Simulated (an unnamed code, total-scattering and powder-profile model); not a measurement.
## A powder scan of CrRh2S4

Simulated profile: kinematic lines, pseudo-Voigt shape with a Gaussian part from the instrument and a Lorentzian part 0.9λ/(D cos θ) + 4ε tan θ from the sample; no absorption or asymmetry.

Set-up: Cu Kα1 X-rays, λ = 1.5406 Å; 10° to 55° in steps of 0.013°; instrument width H² = U tan²θ + V tan θ + W with U = 0.00448, V = -0.0022, W = 0.0111 deg²; strongest peak 30000 counts, Poisson noise, background 0.5 % of it at low angle. The phase is pure CrRh2S4. The structure is made up (other elements in a known structure type) and was relaxed with DFT (PBE) in that symmetry; it need not be stable. Peaks picked from the smoothed scan:

```tsv
2θ (°)	height	FWHM (°)
16.554	100.0	0.124
26.871	2.4	0.119
28.791	30.7	0.141
29.047	7.8	0.101
29.360	63.4	0.121
33.623	40.0	0.052
33.775	71.7	0.142
35.979	11.2	0.127
39.888	3.2	0.130
44.357	17.2	0.127
44.929	42.3	0.248
45.280	37.1	0.102
46.457	9.0	0.133
46.972	2.8	0.127
49.954	0.8	0.127
50.687	4.9	0.126
51.367	35.9	0.138
52.426	17.5	0.138
54.113	3.7	0.133
54.576	6.2	0.141
```

Picked widths are read at half the prominence, so those of peaks with close neighbours or at the end of the range are artefacts.

**Task.** Index the well-separated peaks and refine the cell.

On monoclinic axes (1/d² = h²a*² + k²b*² + l²c*² + 2hl a*c* cos β*) the peaks free of neighbours at other d are 26.871° = 110, 29.360° = 1 1 -1, 35.979° = 310, 46.457° = 112, 46.972° = 5 1 -2, 50.687° = 003, 51.367° = 3 1 -3, 52.426° = 020, 54.113° = 1 1 -3, 54.576° = 5 1 -3. Least squares on the picked positions gives a = 12.2879 Å, b = 3.4877 Å, c = 6.1978 Å, β = 119.41°, r.m.s. 0.0026° in 2θ. The other picked peaks are weak, overlap or lie at the end of the range, and are left out of the fit.

The simulation used a = 12.2872 Å, b = 3.4880 Å, c = 6.1974 Å, β = 119.41° in C2/m, with microstrain 0.0005; 33 lines above 0.2 % of the strongest lie in the range and 20 maxima were picked. The fitted edges miss the true ones by up to 0.0007 Å.

All indices obey h+k=2n, so the lattice is C-centred (C). The space group sets no further condition on zones or rows. Absences alone leave C2, Cm and C2/m; intensities must choose among them.

Cost of the run (unnamed code, cell relaxation, PBE, spin-polarised, CrRh2S4, 7 atoms, k-mesh 8×8×5, cutoff 420 eV): 2.2 min of wall time on 4 threads of Arm Neoverse V1, shared host.

[Logs are printed without paths, hosts, clocks, repeated set-up lines and the standing remarks that a program may print on its own settings, such as how far it seeks lower states.]

[A formula made up here can match a known compound.]
